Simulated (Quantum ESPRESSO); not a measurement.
# ZnCd3Te4 (ordered alloy, x = 0.25, cubic ordering, run in its primitive cell, cell built by hand): band edges, effective masses and transport, part 3 of 7

How do electrons and holes move in ZnCd3Te4 (ordered alloy, x = 0.25, cubic ordering, run in its primitive cell, cell built by hand)? Find the band edges, their curvature and the transport coefficients against doping.

Quantum ESPRESSO 7.5; DFT PBEsol, scalar-relativistic, plane waves, GBRV ultrasoft pseudopotentials.

So far, gap on the ground-state mesh (eV): step 2 (a first look on a coarse mesh) 0.718; step 3 (relaxing cell and atoms, occupations fixed, SCF threshold …) 0.738. The relaxed cell has a = 6.392 Å (conventional setting).

The structure was built from a prototype and need not be the compound's stable phase.

## (4) Ground state

The self-consistent density of the unstrained cell, on which its band runs build.

File scf.in:

```
&CONTROL
  calculation = 'scf'
  prefix      = 'x'
  outdir      = './tmp'
  pseudo_dir  = './pseudo'
  tprnfor     = .true.
  tstress     = .true.
/
&SYSTEM
  ibrav       = 0
  nat         = 8
  ntyp        = 3
  ecutwfc     = 45.0
  ecutrho     = 270.0
  occupations = 'fixed'
  nbnd        = 42
/
&ELECTRONS
  conv_thr         = 1.0d-12
  mixing_beta      = 0.7
  electron_maxstep = 100
/
ATOMIC_SPECIES
 Zn     65.3800  Zn.upf
 Cd    112.4140  Cd.upf
 Te    127.6000  Te.upf
CELL_PARAMETERS angstrom
     6.391720715    0.000000000    0.000000000
     0.000000000    6.391720715    0.000000000
     0.000000000    0.000000000    6.391720715
ATOMIC_POSITIONS crystal
 Zn     0.000000000   0.000000000   0.000000000
 Cd     0.000000000   0.500000000   0.500000000
 Cd     0.500000000   0.000000000   0.500000000
 Cd     0.500000000   0.500000000   0.000000000
 Te     0.239550093   0.239550093   0.239550093
 Te     0.239550093   0.760449907   0.760449907
 Te     0.760449907   0.239550093   0.760449907
 Te     0.760449907   0.760449907   0.239550093
K_POINTS automatic
 4 4 4 0 0 0
```

Run with:

```
OMP_NUM_THREADS=1 mpirun -n 4 pw.x -nk 4 -in scf.in > scf.out
```

The program printed:

```text
[banner, memory and clock lines left out]
Program PWSCF v.7.5

     Message from routine setup:
     using ibrav=0 with symmetry is DISCOURAGED, use correct ibrav instead

     G-vector sticks info

     bravais-lattice index     =            0
     lattice parameter (alat)  =      12.0786  a.u.
     unit-cell volume          =    1762.1788 (a.u.)^3
     number of atoms/cell      =            8
     number of atomic types    =            3
     number of electrons       =        80.00
     number of Kohn-Sham states=           42
     kinetic-energy cutoff     =      45.0000  Ry
     charge density cutoff     =     270.0000  Ry
     scf convergence threshold =      1.0E-12
     mixing beta               =       0.7000
     number of iterations used =            8  plain     mixing
     Exchange-correlation= SLA  PW   PSX  PSC
                           (   1   4  10   8   0   0   0)

     celldm(1)=  12.078602  celldm(2)=   0.000000  celldm(3)=   0.000000
     celldm(4)=   0.000000  celldm(5)=   0.000000  celldm(6)=   0.000000

     crystal axes: (cart. coord. in units of alat)
               a(1) = (   1.000000   0.000000   0.000000 )
               a(2) = (   0.000000   1.000000   0.000000 )
               a(3) = (   0.000000   0.000000   1.000000 )

     reciprocal axes: (cart. coord. in units 2 pi/alat)
               b(1) = (  1.000000  0.000000  0.000000 )
               b(2) = (  0.000000  1.000000  0.000000 )
               b(3) = (  0.000000  0.000000  1.000000 )

     PseudoPot. # 1 for Zn read from file:
     ./pseudo/Zn.upf
     Pseudo is Ultrasoft, Zval = 20.0
     Using radial grid of  943 points,  6 beta functions with:
                l(1) =   0
                l(2) =   0
                l(3) =   1
                l(4) =   1
                l(5) =   2
                l(6) =   2
     Q(r) pseudized with  8 coefficients,  rinner =    1.100   1.100   1.100
                                                       1.100   1.100

     PseudoPot. # 2 for Cd read from file:
     ./pseudo/Cd.upf
     Pseudo is Ultrasoft + core correction, Zval = 12.0
     Using radial grid of  889 points,  6 beta functions with:
                l(1) =   0
                l(2) =   0
                l(3) =   1
                l(4) =   1
                l(5) =   2
                l(6) =   2
     Q(r) pseudized with  6 coefficients,  rinner =    1.000   1.000   1.000
                                                       1.000   1.000

     PseudoPot. # 3 for Te read from file:
     ./pseudo/Te.upf
     Pseudo is Ultrasoft + core correction, Zval =  6.0
     Using radial grid of  891 points,  5 beta functions with:
                l(1) =   0
                l(2) =   0
                l(3) =   1
                l(4) =   1
                l(5) =   2
     Q(r) pseudized with  6 coefficients,  rinner =    1.800   1.800   1.800
                                                       1.800   1.800

     atomic species   valence    mass     pseudopotential
     Zn               20.00    65.38000     Zn( 1.00)
     Cd               12.00   112.41400     Cd( 1.00)
     Te                6.00   127.60000     Te( 1.00)

     24 Sym. Ops. (no inversion) found

   Cartesian axes

     site n.     atom                  positions (alat units)
         1        Zn     tau(   1) = (   0.0000000   0.0000000   0.0000000  )
         2        Cd     tau(   2) = (   0.0000000   0.5000000   0.5000000  )
         3        Cd     tau(   3) = (   0.5000000   0.0000000   0.5000000  )
         4        Cd     tau(   4) = (   0.5000000   0.5000000   0.0000000  )
         5        Te     tau(   5) = (   0.2395501   0.2395501   0.2395501  )
         6        Te     tau(   6) = (   0.2395501   0.7604499   0.7604499  )
         7        Te     tau(   7) = (   0.7604499   0.2395501   0.7604499  )
         8        Te     tau(   8) = (   0.7604499   0.7604499   0.2395501  )

     number of k points=    10
                       cart. coord. in units 2pi/alat
        k(    1) = (   0.0000000   0.0000000   0.0000000), wk =   0.0312500
        k(    2) = (   0.0000000   0.0000000   0.2500000), wk =   0.1875000
        k(    3) = (   0.0000000   0.0000000  -0.5000000), wk =   0.0937500
        k(    4) = (   0.0000000   0.2500000   0.2500000), wk =   0.3750000
        k(    5) = (   0.0000000   0.2500000  -0.5000000), wk =   0.3750000
        k(    6) = (   0.0000000  -0.5000000  -0.5000000), wk =   0.0937500
        k(    7) = (   0.2500000   0.2500000   0.2500000), wk =   0.2500000
        k(    8) = (   0.2500000   0.2500000  -0.5000000), wk =   0.3750000
        k(    9) = (   0.2500000  -0.5000000  -0.5000000), wk =   0.1875000
        k(   10) = (  -0.5000000  -0.5000000  -0.5000000), wk =   0.0312500

     Dense  grid:   131995 G-vectors     FFT dimensions: (  64,  64,  64)

     Smooth grid:    71999 G-vectors     FFT dimensions: (  54,  54,  54)

     Initial potential from superposition of free atoms

     starting charge      78.4990, renormalised to      80.0000

     negative rho (up, down):  6.060E-02 0.000E+00
     Starting wfcs are   56 randomized atomic wfcs

     per-process dynamical memory:   101.7 Mb

     Self-consistent Calculation

     iteration #  1     ecut=    45.00 Ry     beta= 0.70
     Davidson diagonalization with overlap
     ethr =  1.00E-02,  avg # of iterations =  2.3

     negative rho (up, down):  6.103E-02 0.000E+00

     total energy              =    -890.29905485 Ry
     estimated scf accuracy    <      24.20068656 Ry

     iteration #  2     ecut=    45.00 Ry     beta= 0.70
     Davidson diagonalization with overlap
     ethr =  1.00E-02,  avg # of iterations =  5.0

     negative rho (up, down):  5.965E-02 0.000E+00

     total energy              =    -900.04086786 Ry
     estimated scf accuracy    <     102.89524422 Ry

     iteration #  3     ecut=    45.00 Ry     beta= 0.70
     Davidson diagonalization with overlap
     ethr =  1.00E-02,  avg # of iterations =  5.2

     negative rho (up, down):  6.100E-02 0.000E+00

     total energy              =    -911.52025265 Ry
     estimated scf accuracy    <       7.48324093 Ry

     iteration #  4     ecut=    45.00 Ry     beta= 0.70
     Davidson diagonalization with overlap
     ethr =  9.35E-03,  avg # of iterations =  2.2

     negative rho (up, down):  6.107E-02 0.000E+00

     total energy              =    -910.86478011 Ry
     estimated scf accuracy    <       3.34805416 Ry

     iteration #  5     ecut=    45.00 Ry     beta= 0.70
     Davidson diagonalization with overlap
     ethr =  4.19E-03,  avg # of iterations =  2.0

     negative rho (up, down):  6.155E-02 0.000E+00

[...]
estimated scf accuracy    <       0.00022384 Ry

     iteration # 12     ecut=    45.00 Ry     beta= 0.70
     Davidson diagonalization with overlap
     ethr =  2.06E-07,  avg # of iterations =  2.2

     negative rho (up, down):  6.216E-02 0.000E+00

     total energy              =    -910.65592722 Ry
     estimated scf accuracy    <       0.00001657 Ry

     iteration # 13     ecut=    45.00 Ry     beta= 0.70
     Davidson diagonalization with overlap
     ethr =  2.07E-08,  avg # of iterations =  4.1

     negative rho (up, down):  6.213E-02 0.000E+00

     total energy              =    -910.65592966 Ry
     estimated scf accuracy    <       0.00003724 Ry

     iteration # 14     ecut=    45.00 Ry     beta= 0.70
     Davidson diagonalization with overlap
     ethr =  2.07E-08,  avg # of iterations =  3.0

     negative rho (up, down):  6.214E-02 0.000E+00

     total energy              =    -910.65593646 Ry
     estimated scf accuracy    <       0.00000019 Ry

     iteration # 15     ecut=    45.00 Ry     beta= 0.70
     Davidson diagonalization with overlap
     ethr =  2.41E-10,  avg # of iterations =  7.4

     negative rho (up, down):  6.214E-02 0.000E+00

     total energy              =    -910.65593677 Ry
     estimated scf accuracy    <       0.00000006 Ry

     iteration # 16     ecut=    45.00 Ry     beta= 0.70
     Davidson diagonalization with overlap
     ethr =  7.90E-11,  avg # of iterations =  2.9

     negative rho (up, down):  6.214E-02 0.000E+00

     total energy              =    -910.65593678 Ry
     estimated scf accuracy    <          7.8E-09 Ry

     iteration # 17     ecut=    45.00 Ry     beta= 0.70
     Davidson diagonalization with overlap
     ethr =  9.69E-12,  avg # of iterations =  4.2

     negative rho (up, down):  6.214E-02 0.000E+00

     total energy              =    -910.65593678 Ry
     estimated scf accuracy    <          9.6E-09 Ry

     iteration # 18     ecut=    45.00 Ry     beta= 0.70
     Davidson diagonalization with overlap
     ethr =  9.69E-12,  avg # of iterations =  1.5

     negative rho (up, down):  6.214E-02 0.000E+00

     total energy              =    -910.65593678 Ry
     estimated scf accuracy    <          6.5E-09 Ry

     iteration # 19     ecut=    45.00 Ry     beta= 0.70
     Davidson diagonalization with overlap
     ethr =  8.10E-12,  avg # of iterations =  2.1

     negative rho (up, down):  6.214E-02 0.000E+00

     total energy              =    -910.65593678 Ry
     estimated scf accuracy    <          3.2E-11 Ry

     iteration # 20     ecut=    45.00 Ry     beta= 0.70
     Davidson diagonalization with overlap
     ethr =  1.00E-13,  avg # of iterations =  7.1

     negative rho (up, down):  6.214E-02 0.000E+00

     total energy              =    -910.65593678 Ry
     estimated scf accuracy    <          1.1E-11 Ry

     iteration # 21     ecut=    45.00 Ry     beta= 0.70
     Davidson diagonalization with overlap
     ethr =  1.00E-13,  avg # of iterations =  1.0

     negative rho (up, down):  6.214E-02 0.000E+00

     total energy              =    -910.65593678 Ry
     estimated scf accuracy    <          4.6E-12 Ry

     iteration # 22     ecut=    45.00 Ry     beta= 0.70
     Davidson diagonalization with overlap
     ethr =  1.00E-13,  avg # of iterations =  1.1

     negative rho (up, down):  6.214E-02 0.000E+00

     End of self-consistent calculation

          k = 0.0000 0.0000 0.0000 (  9045 PWs)   bands (ev):

  -120.1312 -74.4559 -74.4559 -74.4559  -6.1637  -5.4636  -5.4636  -5.4636
    -2.9865  -2.9865  -2.9865  -2.8741  -2.8486  -2.8486  -2.8486  -2.8404
    -2.8404  -2.7560  -2.7560  -2.7224  -2.4931  -2.4931  -2.4931  -1.4205
    -1.4205  -1.3939  -1.3939  -1.3939   0.3520   0.8622   0.8622   3.1894
     3.1894   3.1894   3.3112   3.3112   3.3112   5.1939   5.1939   5.1939
     5.9323   7.6462

          k = 0.0000 0.0000 0.2500 (  8954 PWs)   bands (ev):

  -120.1312 -74.4558 -74.4558 -74.4558  -6.0711  -5.5621  -5.4645  -5.4645
    -2.9752  -2.9752  -2.9699  -2.8763  -2.8763  -2.8625  -2.8513  -2.8427
    -2.8108  -2.7700  -2.7564  -2.7328  -2.6106  -2.4700  -2.4700  -1.4587
    -1.4175  -1.4107  -1.3823  -1.3823   0.5019   0.9398   1.2834   2.9629
     2.9934   3.0228   3.0228   3.4860   3.4860   3.8986   4.8189   4.8189
     7.2438   7.6380

          k = 0.0000 0.0000-0.5000 (  9026 PWs)   bands (ev):

  -120.1312 -74.4559 -74.4558 -74.4558  -5.8979  -5.7419  -5.4653  -5.4653
    -2.9531  -2.9531  -2.9130  -2.9130  -2.9080  -2.8944  -2.8674  -2.8203
    -2.7753  -2.7678  -2.7640  -2.7472  -2.7441  -2.4490  -2.4490  -1.4932
    -1.4146  -1.4116  -1.3698  -1.3698   0.5892   1.0352   2.3764   2.4355
     2.6964   2.8222   2.8470   2.8470   3.9603   3.9603   4.1937   4.1937
     7.8737   8.1147

          k = 0.0000 0.2500 0.2500 (  8968 PWs)   bands (ev):

  -120.1312 -74.4558 -74.4558 -74.4558  -5.9902  -5.5591  -5.5363  -5.4775
[...]
7.4630   7.9246

          k = 0.0000 0.2500-0.5000 (  8958 PWs)   bands (ev):

[...]
8.2275   8.3133

          k = 0.0000-0.5000-0.5000 (  8956 PWs)   bands (ev):

[...]
8.0200   8.1848

          k = 0.2500 0.2500 0.2500 (  9009 PWs)   bands (ev):

[...]
7.0922   7.9960

          k = 0.2500 0.2500-0.5000 (  8986 PWs)   bands (ev):

[...]
7.6226   7.7742

          k = 0.2500-0.5000-0.5000 (  8980 PWs)   bands (ev):

[...]
-2.7601  -2.7595  -2.7595  -2.6353  -2.6258  -2.6258  -2.4987  -1.4308
    -1.4308  -1.4209  -1.4044  -1.4040   0.6651   0.9464   0.9474   0.9474
     3.5265   3.6111   3.6111   3.8600   4.2902   4.2902   4.3580   4.5882
     7.4696   7.5976

          k =-0.5000-0.5000-0.5000 (  9008 PWs)   bands (ev):

  -120.1312 -74.4558 -74.4558 -74.4558  -5.7353  -5.5991  -5.5991  -5.5991
    -2.9567  -2.9567  -2.9567  -2.9566  -2.9566  -2.8113  -2.8113  -2.8113
    -2.7497  -2.7497  -2.7497  -2.6123  -2.6123  -2.6123  -2.4259  -1.4087
    -1.4087  -1.4087  -1.4026  -1.4026   0.3968   0.6245   0.6245   0.6245
     4.2397   4.2397   4.2397   4.4422   4.4422   4.4422   4.5470   4.5470
     6.7461   6.9279

     highest occupied, lowest unoccupied level (ev):     5.1939    5.9323

!    total energy              =    -910.65593678 Ry
     estimated scf accuracy    <          5.3E-13 Ry

     The total energy is the sum of the following terms:
     one-electron contribution =    -667.17051046 Ry
     hartree contribution      =     375.85440166 Ry
     xc contribution           =    -216.27850497 Ry
     ewald contribution        =    -403.06132301 Ry

     convergence has been achieved in  22 iterations

     negative rho (up, down):  6.214E-02 0.000E+00

     Forces acting on atoms (cartesian axes, Ry/au):

     atom    1 type  1   force =     0.00000000    0.00000000    0.00000000
     atom    2 type  2   force =     0.00000000    0.00000000    0.00000000
     atom    3 type  2   force =     0.00000000    0.00000000    0.00000000
     atom    4 type  2   force =     0.00000000    0.00000000    0.00000000
     atom    5 type  3   force =    -0.00000010   -0.00000010   -0.00000010
     atom    6 type  3   force =    -0.00000010    0.00000010    0.00000010
     atom    7 type  3   force =     0.00000010   -0.00000010    0.00000010
     atom    8 type  3   force =     0.00000010    0.00000010   -0.00000010

     Total force =     0.000000     Total SCF correction =     0.000001
     SCF correction compared to forces is large: reduce conv_thr to get better values

     Computing stress (Cartesian axis) and pressure

     negative rho (up, down):  6.214E-02 0.000E+00
          total   stress  (Ry/bohr**3)                   (kbar)     P=       -0.01
  -0.00000007   0.00000000   0.00000000           -0.01        0.00        0.00
   0.00000000  -0.00000007   0.00000000            0.00       -0.01        0.00
   0.00000000   0.00000000  -0.00000007            0.00        0.00       -0.01

     XML data file, charge density, pseudopotentials, collected wavefunctions
```

Run time: 81 s. Hardware: 4 MPI ranks of Arm Neoverse V1, shared host; peak memory 0.27 GiB; 5.4 min of CPU time.

At this level the gap is 0.74 eV on the k-mesh of the self-consistent run, which can miss the band edges.

[end of part 3 of 7]

[Launcher and loader lines and one remark on files are left out of these logs.]

[Logs are printed without paths, hosts, clocks, repeated set-up lines and the standing remarks that a program may print on its own settings, such as how far it seeks lower states.]

[Hosts, paths, dates, database ids (printed as entryN), source tags and the programs' standing remarks are cut or masked in the printed files.]
